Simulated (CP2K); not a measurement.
Two runs for the C K edge of methyl isothiocyanate. Run A: CP2K XAS_TDP, all-electron GAPW, PBEh(45%), aug-cc-pVDZ, TDA, no relativity. Run B differs in one setting.

First lines with a strength over 0.0015. A:

```csv
atom,energy (eV),states,"strength, one atom"
C1 (bonded to N and 3 H),284.60,1,0.0161
,285.33,1,0.0160
,285.44,1,0.0108
,286.10,1,0.0261
,286.53,1,0.0039
C3 (bonded to N and S),283.05,1,0.0675
,283.67,1,0.0666
,287.94,1,0.0030
,288.58,1,0.0074
,290.78,1,0.0023
```

B:

```csv
atom,energy (eV),states,"strength, one atom"
C1 (bonded to N and 3 H),289.12,1,0.0379
,289.95,1,0.0136
,290.17,1,0.0258
,290.57,1,0.0401
,291.50,1,0.0022
C3 (bonded to N and S),286.81,1,0.0767
,287.46,1,0.0753
,292.30,1,0.0030
,292.93,1,0.0057
,293.84,1,0.0054
```

Question: Which was it: the functional, GW2X switched on, scalar relativity switched on, the basis?

The functional (functional from PBEh(45%) to PBEh(60%); the lines alone don't name the new value). A functional moves all lines by electronvolts and changes their spacings and strengths. Against PBEh(45%) in aug-cc-pVDZ, the leading lines move by +4.52 eV (C1, to 289.12) and +3.76 eV (C3, to 286.81); the strength of C1's goes from 0.0161 to 0.0379. The next line of C1 over the strength cut lies 0.83 eV higher, against 0.73.

Measured cost of the runs behind these results (CP2K, core-level spectrum, C2H3NS, 7 atoms, basis aug-cc-pVDZ), all on 2 threads of Arm Neoverse V2, shared host:

| level | wall time |
| --- | --- |
| PBEh(45%), all-electron | 46 s |
| PBEh(60%), all-electron | 48 s |

[Banner, clock and machine lines of the logs are left out without a mark of their own.]

[Logs are printed without paths, hosts, clocks, repeated set-up lines and the standing remarks that a program may print on its own settings, such as how far it seeks lower states.]

[Hosts, paths, dates, database ids (printed as entryN), source tags and the programs' standing remarks are cut or masked in the printed files.]
